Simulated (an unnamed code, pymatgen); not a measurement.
# What cell gives these lines?

Radiation: neutrons of λ = 1 Å. One phase. It contains Zn, Co, S and O.

Calculated pattern (pymatgen): kinematic powder neutron diffraction, constant wavelength, bound coherent scattering lengths of natural elements, Lorentz factor 1/(sin² θ cos θ), nuclear scattering alone, no thermal factor. In this Laue class inequivalent planes fall at the same angle; a line is named by one strong member, which may differ between radiations. Listed are lines of intensity 2 or more between 0° and 40°.

```
2θ (°)      I
 9.928   14.8
18.803   89.4
19.932   27.2
21.305   60.6
27.534   29.9
30.092    9.3
32.870   87.6
34.419    7.9
35.722  100.0
38.137   23.3
38.739   46.5
39.505   18.9
```

**Task.** Index the lines, give the cell and say what the absences tell of the space group.

The lines index on hexagonal axes, where 1/d² = 4(h² + hk + k²)/(3a²) + l²/c². Least squares over the listed lines gives 4/(3a²) = 0.106731 and 1/c² = 0.029950 Å⁻².

| 2θ (°) | 1/d² obs | hkl | 1/d² calc |
| --- | --- | --- | --- |
| 9.928 | 0.02995 | 001 | 0.02995 |
| 18.803 | 0.10674 | 100 | 0.10673 |
| 19.932 | 0.11980 | 002 | 0.11980 |
| 21.305 | 0.13668 | 101 | 0.13668 |
| 27.534 | 0.22653 | 102 | 0.22653 |
| 30.092 | 0.26956 | 003 | 0.26955 |
| 32.870 | 0.32019 | 110 | 0.32019 |
| 34.419 | 0.35015 | 111 | 0.35014 |
| 35.722 | 0.37628 | 013 | 0.37628 |
| 38.137 | 0.42693 | 200 | 0.42692 |
| 38.739 | 0.43999 | 112 | 0.43999 |
| 39.505 | 0.45686 | 201 | 0.45687 |

Cell: a = 3.5345 Å, c = 5.7783 Å; volume 62.5 Å³.

In the true structure no condition holds for general hkl: the lattice is primitive. The space group sets no further condition on zones or rows. Absences alone leave P3, P-3, P312, P321, P3m1, P31m, P-31m, P-3m1, P6, P-6, P6/m, P622, P6mm, P-6m2, P-62m and P6/mmm; intensities must choose among them.

The lines alone don't give the cell's content. In the model, 1 formula unit of ZnCoSO fills the cell, 15.6 Å³ a site, density 4.58 g/cm³.

The pattern was computed from this structure, ZnCoSO, P3m1 (no. 156):

| site | atom | x | y | z |
| --- | --- | --- | --- | --- |
| 1a | Zn | 0 | 0 | 0.0394 |
| 1b | Co | 1/3 | 2/3 | 0.4705 |
| 1b | S | 1/3 | 2/3 | 0.8657 |
| 1a | O | 0 | 0 | 0.3809 |

The structure is made up (other elements in a known structure type) and was relaxed with DFT (PBE) in that symmetry; it need not be stable.

Wall times of the underlying runs (ZnCoSO), all on 4 threads of Arm Neoverse V1, shared host:

| program | run | level | atoms | k-mesh | cutoff | wall time |
| --- | --- | --- | --- | --- | --- | --- |
| pymatgen | neutron powder pattern | – | – | – | – | 1.4 s |
| unnamed code | cell relaxation | PBE, spin-polarised | 4 | 8×8×5 | 420 eV | 49 s |

[Logs are printed without paths, hosts, clocks, repeated set-up lines and the standing remarks that a program may print on its own settings, such as how far it seeks lower states.]

[A formula made up here can match a known compound.]
